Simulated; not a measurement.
# The 1T-NiSe2 bilayer (AA) between two gates, part 3 of 3

How do the bands of the 1T-NiSe2 bilayer (AA) follow a displacement field between two gates?

Plane-wave DFT, PBE-D3(BJ), built-in PAW.

So far. Step 6 (Gated layer, displacement field 2.71 V/nm): Of the bands kept, 2 cross the Fermi level on this path.

### 7. Gated layer, displacement field 3.62 V/nm

The input, input.yaml:

```yaml
crystal:
  lattice:
    - [3.5275728413, 0.0, 0.0]
    - [-1.7637864207, 3.0549676943, 0.0]
    - [0.0, 0.0, 44.8808091206]
  atoms:
    - { symbol: Se, position: [0.6666666667, 0.3333333333, 0.4188872787] }
    - { symbol: Ni, position: [0.0, 0.0, 0.4468813047] }
    - { symbol: Se, position: [0.3333333333, 0.6666666667, 0.4740391862] }
    - { symbol: Se, position: [0.6666666667, 0.3333333333, 0.5259608138] }
    - { symbol: Ni, position: [0.0, 0.0, 0.5531186953] }
    - { symbol: Se, position: [0.3333333333, 0.6666666667, 0.5811127213] }
  periodic: [true, true, false]
  symmetry: { detect: true }
kpoints:
  mp_grid: { grid: [24, 24, 1] }
  band_path:
    path: [[0, 0, 0], [0.5, 0, 0], [0.33333333, 0.33333333, 0], [0, 0, 0]]
    npoints: 16
hamiltonian:
  xc: pbe
  dispersion: d3bj
scf:
  occupations: { method: fermi_dirac, width: 0.02585 }
  convergence: { dr2_threshold: 1.0e-10 }
output:
  forces: true
  eigenvalues: true
  dos: { projected: true, e_range: [-3, 3], de: 0.01 }
  write_potential: true
  write_density: true
  volumetric_format: npy
  elf: true
external_charges:
  - { charge: 0, barrier: 10, axis: 3, height: 29.581, sigma: 0.25 }
  - { charge: -0.021553, axis: 3, height: 31.081, sigma: 0.5 }
  - { charge: 0, barrier: 10, axis: 3, height: 15.3, sigma: 0.25 }
  - { charge: 0.021553, axis: 3, height: 13.8, sigma: 0.5 }
```

Started as:

```
dft run input.yaml --threads 4 --pin off --max-ram 8192MiB --backend cpu --events-out ev --progress --plain --runs-dir out
```

Numbers of over 12 decimals in the logs are rounded to 6 here.

The program printed:

```text
[...]
Crystal: 6 atoms, lattice volume = 483.663 Å³
Basis set: ecut = 420 eV, 9431 PW (Γ), exchange–correlation on 48×48×600 points (8 copies of the dense FFT grid, shifted against one another)
Bands: 60, of which v1, the nominal top of the filled ones, is band 50 counted from 1 (49 counted from 0)
Symmetry: 6 space group operations
k-points: 61 of 576 (time reversal used)
[...]
--- Band table (eV; the first three rows and the last of 61) ---
  k-point 0: bands = [... 46 lower, -5.3807, -5.0183, -5.0183, -4.3001, -3.6948, -3.6948, -3.3351, -3.3351, ... 6 higher]
  k-point 1: bands = [... 46 lower, -5.4120, -5.1299, -5.0402, -4.2300, -3.8043, -3.7125, -3.4345, -3.3385, ... 6 higher]
  k-point 2: bands = [... 46 lower, -5.5020, -5.4093, -5.1091, -4.2966, -3.9129, -3.7592, -3.6911, -3.3466, ... 6 higher]
  k-point 60: bands = [... 46 lower, -6.7911, -6.7899, -6.5608, -6.5440, -4.9827, -4.9704, -3.7133, -3.7022, ... 6 higher]
[key lines of the parts left out:]
SCF converged after 14 iterations
Free energy (F): -33559.272125 eV
Fermi energy:    -4.983873 eV
```

Elapsed: 52 s, on 4 threads of Intel Xeon 6975P-C (Granite Rapids), shared host; peak memory 2 GiB; 3.4 min of CPU time.

Running mean over a fixed 2.5 Å (it still follows the layers) of the planar mean; beyond a gate it holds the 10 eV model barrier. The electron's electrostatic potential energy less the Fermi level by z:

| z (Å) | electron's electrostatic potential energy less the Fermi level (eV) |
| --- | --- |
| 4 | 13.6 |
| 6 | 13.6 |
| 8 | 13.6 |
| 10 | 13.6 |
| 12 | 13.6 |
| 14 | 13.4 |
| 16 | 6.56 |
| 18 | 0.0592 |
| 20 | -7.23 |
| 22 | -2.30 |
| 24 | -6.25 |
| 26 | -4.39 |
| 28 | 4.42 |
| 30 | 12.6 |
| 32 | 16.4 |
| 34 | 16.4 |
| 36 | 16.4 |
| 38 | 16.4 |
| 40 | 16.4 |

There is no gap.

### 8. Gated layer, displacement field -1.81 V/nm

Edit input.yaml of step 7 so:

```diff
@@ -35,4 +35,4 @@
   - { charge: 0, barrier: 10, axis: 3, height: 29.581, sigma: 0.25 }
-  - { charge: -0.021553, axis: 3, height: 31.081, sigma: 0.5 }
+  - { charge: 0.010777, axis: 3, height: 31.081, sigma: 0.5 }
   - { charge: 0, barrier: 10, axis: 3, height: 15.3, sigma: 0.25 }
-  - { charge: 0.021553, axis: 3, height: 13.8, sigma: 0.5 }
+  - { charge: -0.010777, axis: 3, height: 13.8, sigma: 0.5 }
```

The program printed:

```text
[...]
Crystal: 6 atoms, lattice volume = 483.663 Å³
Basis set: ecut = 420 eV, 9431 PW (Γ), exchange–correlation on 48×48×600 points (8 copies of the dense FFT grid, shifted against one another)
Bands: 60, of which v1, the nominal top of the filled ones, is band 50 counted from 1 (49 counted from 0)
Symmetry: 6 space group operations
k-points: 61 of 576 (time reversal used)
[...]
--- Band table (eV; the first three rows and the last of 61) ---
  k-point 0: bands = [... 46 lower, -5.3747, -5.0128, -5.0128, -4.2941, -3.6889, -3.6889, -3.3297, -3.3297, ... 6 higher]
  k-point 1: bands = [... 46 lower, -5.4061, -5.1245, -5.0347, -4.2240, -3.7983, -3.7066, -3.4291, -3.3331, ... 6 higher]
  k-point 2: bands = [... 46 lower, -5.4960, -5.4043, -5.1035, -4.2907, -3.9069, -3.7533, -3.6858, -3.3412, ... 6 higher]
  k-point 60: bands = [... 46 lower, -6.7850, -6.7843, -6.5512, -6.5428, -4.9738, -4.9677, -3.7050, -3.6994, ... 6 higher]
[key lines of the parts left out:]
SCF converged after 14 iterations
Free energy (F): -33559.292995 eV
Fermi energy:    -4.978156 eV
```

The job ended after 52 s (4 threads; peak memory 1.9 GiB; 3.4 min of CPU time).

There is no gap.

### 9. The series together

This step: plane-wave DFT, PBE-D3(BJ), built-in PAW; response to a displacement field between two gates.

The potential behind each gate is read from every run and counted from the uncharged case.

This step gave:

```yaml
electrostatic_distance_between_the_gates: 7.699 Å
geometric_distance_between_the_gates: 17.28 Å
```

Electron's potential behind the upper gate less behind the lower, less the value without field. The step of the electron's potential energy between the gates by displacement field D/eps0:

| displacement field D/eps0 (V/nm) | step of the electron's potential energy between the gates (eV) |
| --- | --- |
| -1.81 | -1.39 |
| 0.00 | 0 |
| 0.90 | 0.697 |
| 1.81 | 1.39 |
| 2.71 | 2.09 |
| 3.62 | 2.79 |

By hand: 3.62 V/nm over the 17.28 Å between the sheets would give 6.25 V in vacuum; the run has 2.79 V, as over 7.70 Å.

### 10. A changed input

This step: plane-wave DFT, PBE-D3(BJ), built-in PAW.

A run with a changed input: it repeats the earlier run at 0.905 V/nm with scf.occupations.width from 0.02585 to 0.025 and scf.algorithm to density_mixing.

input.yaml, the sections that differ from step 8:

```yaml
scf:
  occupations: { method: fermi_dirac, width: 0.025 }
  convergence: { dr2_threshold: 1.0e-10 }
  algorithm: density_mixing
output:
  forces: true
  eigenvalues: true
  write_potential: true
  write_density: true
  volumetric_format: npy
external_charges:
  - { charge: 0, barrier: 10, axis: 3, height: 29.581, sigma: 0.25 }
  - { charge: -0.005388, axis: 3, height: 31.081, sigma: 0.5 }
  - { charge: 0, barrier: 10, axis: 3, height: 15.3, sigma: 0.25 }
  - { charge: 0.005388, axis: 3, height: 13.8, sigma: 0.5 }
# crystal, kpoints, hamiltonian: as in step 8
```

The program printed:

```text
[...]
Crystal: 6 atoms, lattice volume = 483.663 Å³
Basis set: ecut = 420 eV, 9431 PW (Γ), exchange–correlation on 48×48×600 points (8 copies of the dense FFT grid, shifted against one another)
Bands: 60, of which v1, the nominal top of the filled ones, is band 50 counted from 1 (49 counted from 0)
Symmetry: 6 space group operations
k-points: 61 of 576 (time reversal used)
[...]
SCF iter   1: F=—  HF=-33561.534855 eV  |F-HF|=—  |Δ(HF+E_count)|=         —  Δρ=6.17e-2  dr2=1.97e1  ethr=3.10e-3  ⟨swp⟩=18.2  Hψ=25131  notcnv=0  defer=1
[...]
SCF iter  14: F=-33559.298005 eV  HF=-33559.298005 eV  |F-HF|=2.57e-9  |Δ(HF+E_count)|=   2.04e-9  Δρ=6.49e-8  dr2=1.80e-11  ethr=1.00e-12  ⟨swp⟩=25.4  Hψ=33444  notcnv=0
SCF 1 converged in 14 iterations: F = -33559.298005 eV  dr2 = 1.80e-11
[...]
SCF converged after 14 iterations
Free energy (F): -33559.298005 eV
[...]
Internal energy: -33559.291976 eV  (E = F + TS)
E sigma→0 (E₀):  -33559.294991 eV
Entropy (-TS):   -0.006029 eV (-1.005 meV/atom)
Fermi energy:    -4.976379 eV
[...]
--- Forces (eV/Å), atoms and charges each counted from 1 ---
  atom   1  Se     0.00000000    -0.00000000     0.00729183
  atom   2  Ni     0.00000000     0.00000000     0.01053503
  atom   3  Se    -0.00000000     0.00000000    -0.01209743
  atom   4  Se     0.00000000    -0.00000000     0.01855582
  atom   5  Ni    -0.00000000     0.00000000    -0.01150710
  atom   6  Se    -0.00000000     0.00000000    -0.01181599
  external charge   1     0.00000000     0.00000000     0.00801129
  external charge   2     0.00000000     0.00000000    -0.00024392
  external charge   3     0.00000000     0.00000000    -0.00897325
  external charge   4     0.00000000     0.00000000     0.00024350
  max |Σ_I F_I| component, the external charges' with the atoms': 2.15e-7 eV/Å
--- Band table (eV; the first three rows and the last of 61) ---
  k-point 0: bands = [... 46 lower, -5.3731, -5.0114, -5.0114, -4.2925, -3.6874, -3.6874, -3.3284, -3.3284, ... 6 higher]
  k-point 1: bands = [... 46 lower, -5.4045, -5.1231, -5.0333, -4.2224, -3.7968, -3.7051, -3.4277, -3.3318, ... 6 higher]
  k-point 2: bands = [... 46 lower, -5.4945, -5.4030, -5.1021, -4.2892, -3.9054, -3.7518, -3.6844, -3.3399, ... 6 higher]
  k-point 60: bands = [... 46 lower, -6.7833, -6.7830, -6.5478, -6.5436, -4.9708, -4.9677, -3.7022, -3.6994, ... 6 higher]
```

The job ended after 54 s (4 threads; peak memory 1.7 GiB).

This step gave:

```yaml
energy_at_zero_smearing: -33559.2950 eV
potential_beyond_the_upper_barrier_and_gate_less_the_barrier_from_the_fermi_level: 5.325 eV
```

The electronic bands at the labelled points (eV, zero at the Fermi level):

| point | band 47 | band 48 | band 49 | band 50 | band 51 | band 52 | band 53 | band 54 |
| --- | --- | --- | --- | --- | --- | --- | --- | --- |
| Γ | -0.40 | -0.04 | -0.04 | 0.68 | 1.29 | 1.29 | 1.65 | 1.65 |
| halfway | -1.26 | -1.25 | -0.86 | -0.31 | -0.10 | 1.00 | 1.27 | 1.63 |
| M | -2.20 | -2.03 | -2.01 | -1.28 | 0.56 | 0.89 | 1.15 | 1.67 |
| halfway | -2.01 | -1.83 | -1.65 | -1.34 | 0.30 | 0.50 | 0.95 | 1.46 |
| K | -1.81 | -1.81 | -1.57 | -1.57 | 0.01 | 0.01 | 1.27 | 1.28 |
| halfway | -1.39 | -1.31 | -1.06 | -0.46 | 0.41 | 0.61 | 0.73 | 1.62 |
| Γ | -0.40 | -0.04 | -0.04 | 0.68 | 1.29 | 1.29 | 1.65 | 1.65 |

| quantity | this run | earlier run | difference |
| --- | --- | --- | --- |
| potential beyond the upper barrier and gate, less the barrier, from the Fermi level (eV) | 5.325 | 5.325 | -4.0e-4 |

Nothing in the table moves by 0.01 in its unit.

### 11. Varying the input

This step: plane-wave DFT, PBE-D3(BJ), built-in PAW, but for the change named below.

Another changed input: it repeats the earlier run at 0.905 V/nm with hamiltonian.xc from pbe to r2scan, crystal.symmetry from detect: true to detect: false and basis.ecutwfc to 22.0 Ry.

Edit input.yaml of step 10 so:

```diff
@@ -13,3 +13,3 @@
   periodic: [true, true, false]
-  symmetry: { detect: true }
+  symmetry: { detect: false }
 kpoints:
@@ -20,8 +20,7 @@
 hamiltonian:
-  xc: pbe
+  xc: r2scan
   dispersion: d3bj
 scf:
-  occupations: { method: fermi_dirac, width: 0.025 }
+  occupations: { method: fermi_dirac, width: 0.02585 }
   convergence: { dr2_threshold: 1.0e-10 }
-  algorithm: density_mixing
 output:
@@ -37 +36,3 @@
   - { charge: 0.005388, axis: 3, height: 13.8, sigma: 0.5 }
+basis:
+  ecutwfc: "22.0 Ry"
```

The program printed:

```text
Warning: basis.ecutwfc = 299.325248705868 eV is below the records' recommended 500 eV, and the density's cutoff is lower with it unless basis.ecutrho_ratio is high enough to keep the records' density cutoff: compare with a run at a higher cutoff
Warning: the engine holds no damping parameters fitted to this dispersion correction and functional, so the run takes those fitted to r2scan beside the three-body term, which d3bj leaves out (hamiltonian.dispersion, under Limitations)
[...]
Crystal: 6 atoms, lattice volume = 483.663 Å³
Basis set: ecut = 299.325248705868 eV, 5527 PW (Γ), exchange–correlation on 80×80×1024 points (64 copies of the dense FFT grid, shifted against one another)
Bands: 60, of which v1, the nominal top of the filled ones, is band 50 counted from 1 (49 counted from 0)
Symmetry: 1 space group operations
k-points: 290 of 576 (time reversal used)
[...]
SCF iter   1: F=—  HF=-33604.885941 eV  |F-HF|=—  |Δ(HF+E_count)|=         —  Δρ=6.94e-3  dr2=2.42e0  dr2_τ=1.02e-1  ethr=1.77e-3  ⟨swp⟩=17.8  Hψ=117241  notcnv=0  defer=190
[...]
SCF iter  14: F=-33604.993573 eV  HF=-33604.993573 eV  |F-HF|=1.07e-8  |Δ(HF+E_count)|=   2.38e-7  Δρ=3.40e-8  dr2=5.43e-12  dr2_τ=2.24e-13  ethr=1.00e-12  ⟨swp⟩=26.7  Hψ=178386  notcnv=0
SCF 1 converged in 14 iterations: F = -33604.993573 eV  dr2 = 5.43e-12
[...]
SCF converged after 14 iterations
Free energy (F): -33604.993573 eV
[...]
Internal energy: -33604.987266 eV  (E = F + TS)
E sigma→0 (E₀):  -33604.990420 eV
Entropy (-TS):   -0.006307 eV (-1.051 meV/atom)
Fermi energy:    -5.174160 eV
[...]
--- Forces (eV/Å), atoms and charges each counted from 1 ---
  atom   1  Se    -0.00000000     0.00000000     0.06816815
  atom   2  Ni     0.00000000    -0.00000000    -0.05773112
  atom   3  Se     0.00000000    -0.00000000    -0.20290007
  atom   4  Se    -0.00000000     0.00000000     0.21069611
  atom   5  Ni    -0.00000000     0.00000000     0.05565405
  atom   6  Se     0.00000000    -0.00000000    -0.07308205
  external charge   1     0.00000000     0.00000000     0.00668335
  external charge   2     0.00000000     0.00000000    -0.00025176
  external charge   3     0.00000000     0.00000000    -0.00747200
  external charge   4     0.00000000     0.00000000     0.00023573
  max |Σ_I F_I| component, the external charges' with the atoms': 3.90e-7 eV/Å
--- Band table (eV; the first three rows and the last of 290) ---
  k-point 0: bands = [... 46 lower, -5.6993, -5.3198, -5.3198, -4.4699, -3.9140, -3.9140, -3.5477, -3.5477, ... 6 higher]
  k-point 1: bands = [... 46 lower, -5.7350, -5.4338, -5.3451, -4.4166, -4.0108, -3.9292, -3.6411, -3.5494, ... 6 higher]
  k-point 2: bands = [... 46 lower, -5.8374, -5.7264, -5.4243, -4.5165, -4.0901, -3.9708, -3.8874, -3.5537, ... 6 higher]
  k-point 289: bands = [... 46 lower, -7.6663, -7.4942, -7.4679, -6.5409, -4.6203, -4.2955, -4.0233, -3.5093, ... 6 higher]
```

It took 2.9 min on 4 threads; peak memory 3.3 GiB; 11 min of CPU time.

| quantity | this run | earlier run | difference |
| --- | --- | --- | --- |
| potential beyond the upper barrier and gate, less the barrier, from the Fermi level (eV) | 5.522 | 5.325 | 0.20 |

It moves by +0.197 eV.

The change shows in the results, which are not taken further.

### 12. Results

* gap with uncharged gates: none
* electrostatic distance between the gates: 7.70 Å
* geometric distance between the gates: 17.3 Å
* gap at 3.62 V/nm: none

What this shows: The stack has no gap, with or without a field of 3.6 V/nm. The layers screen the field: the voltage is that of a vacuum gap 9.6 Å narrower than the real distance. The gates are charged sheets behind model barriers, not atoms. Gaps are the smaller of those on the path and on the mesh; band edges between these points would make them smaller still. The main runs have no spin polarisation; a magnetic state could lie lower and would change these results. Spin-orbit coupling is left out. After relaxation neighbouring layers come as close as 2.3 Å along the normal, so they are bonded in part and no longer a van der Waals stack.

[Logs are printed without paths, hosts, clocks, repeated set-up lines and the standing remarks that a program may print on its own settings, such as how far it seeks lower states.]

[Hosts, paths, dates, database ids (printed as entryN), source tags and the programs' standing remarks are cut or masked in the printed files.]

[Maps of the electrostatic potential energy from the program leave out the sawtooth potential of an applied field or a dipole correction, so their vacuum need not be flat; planar profiles and work functions include it.]
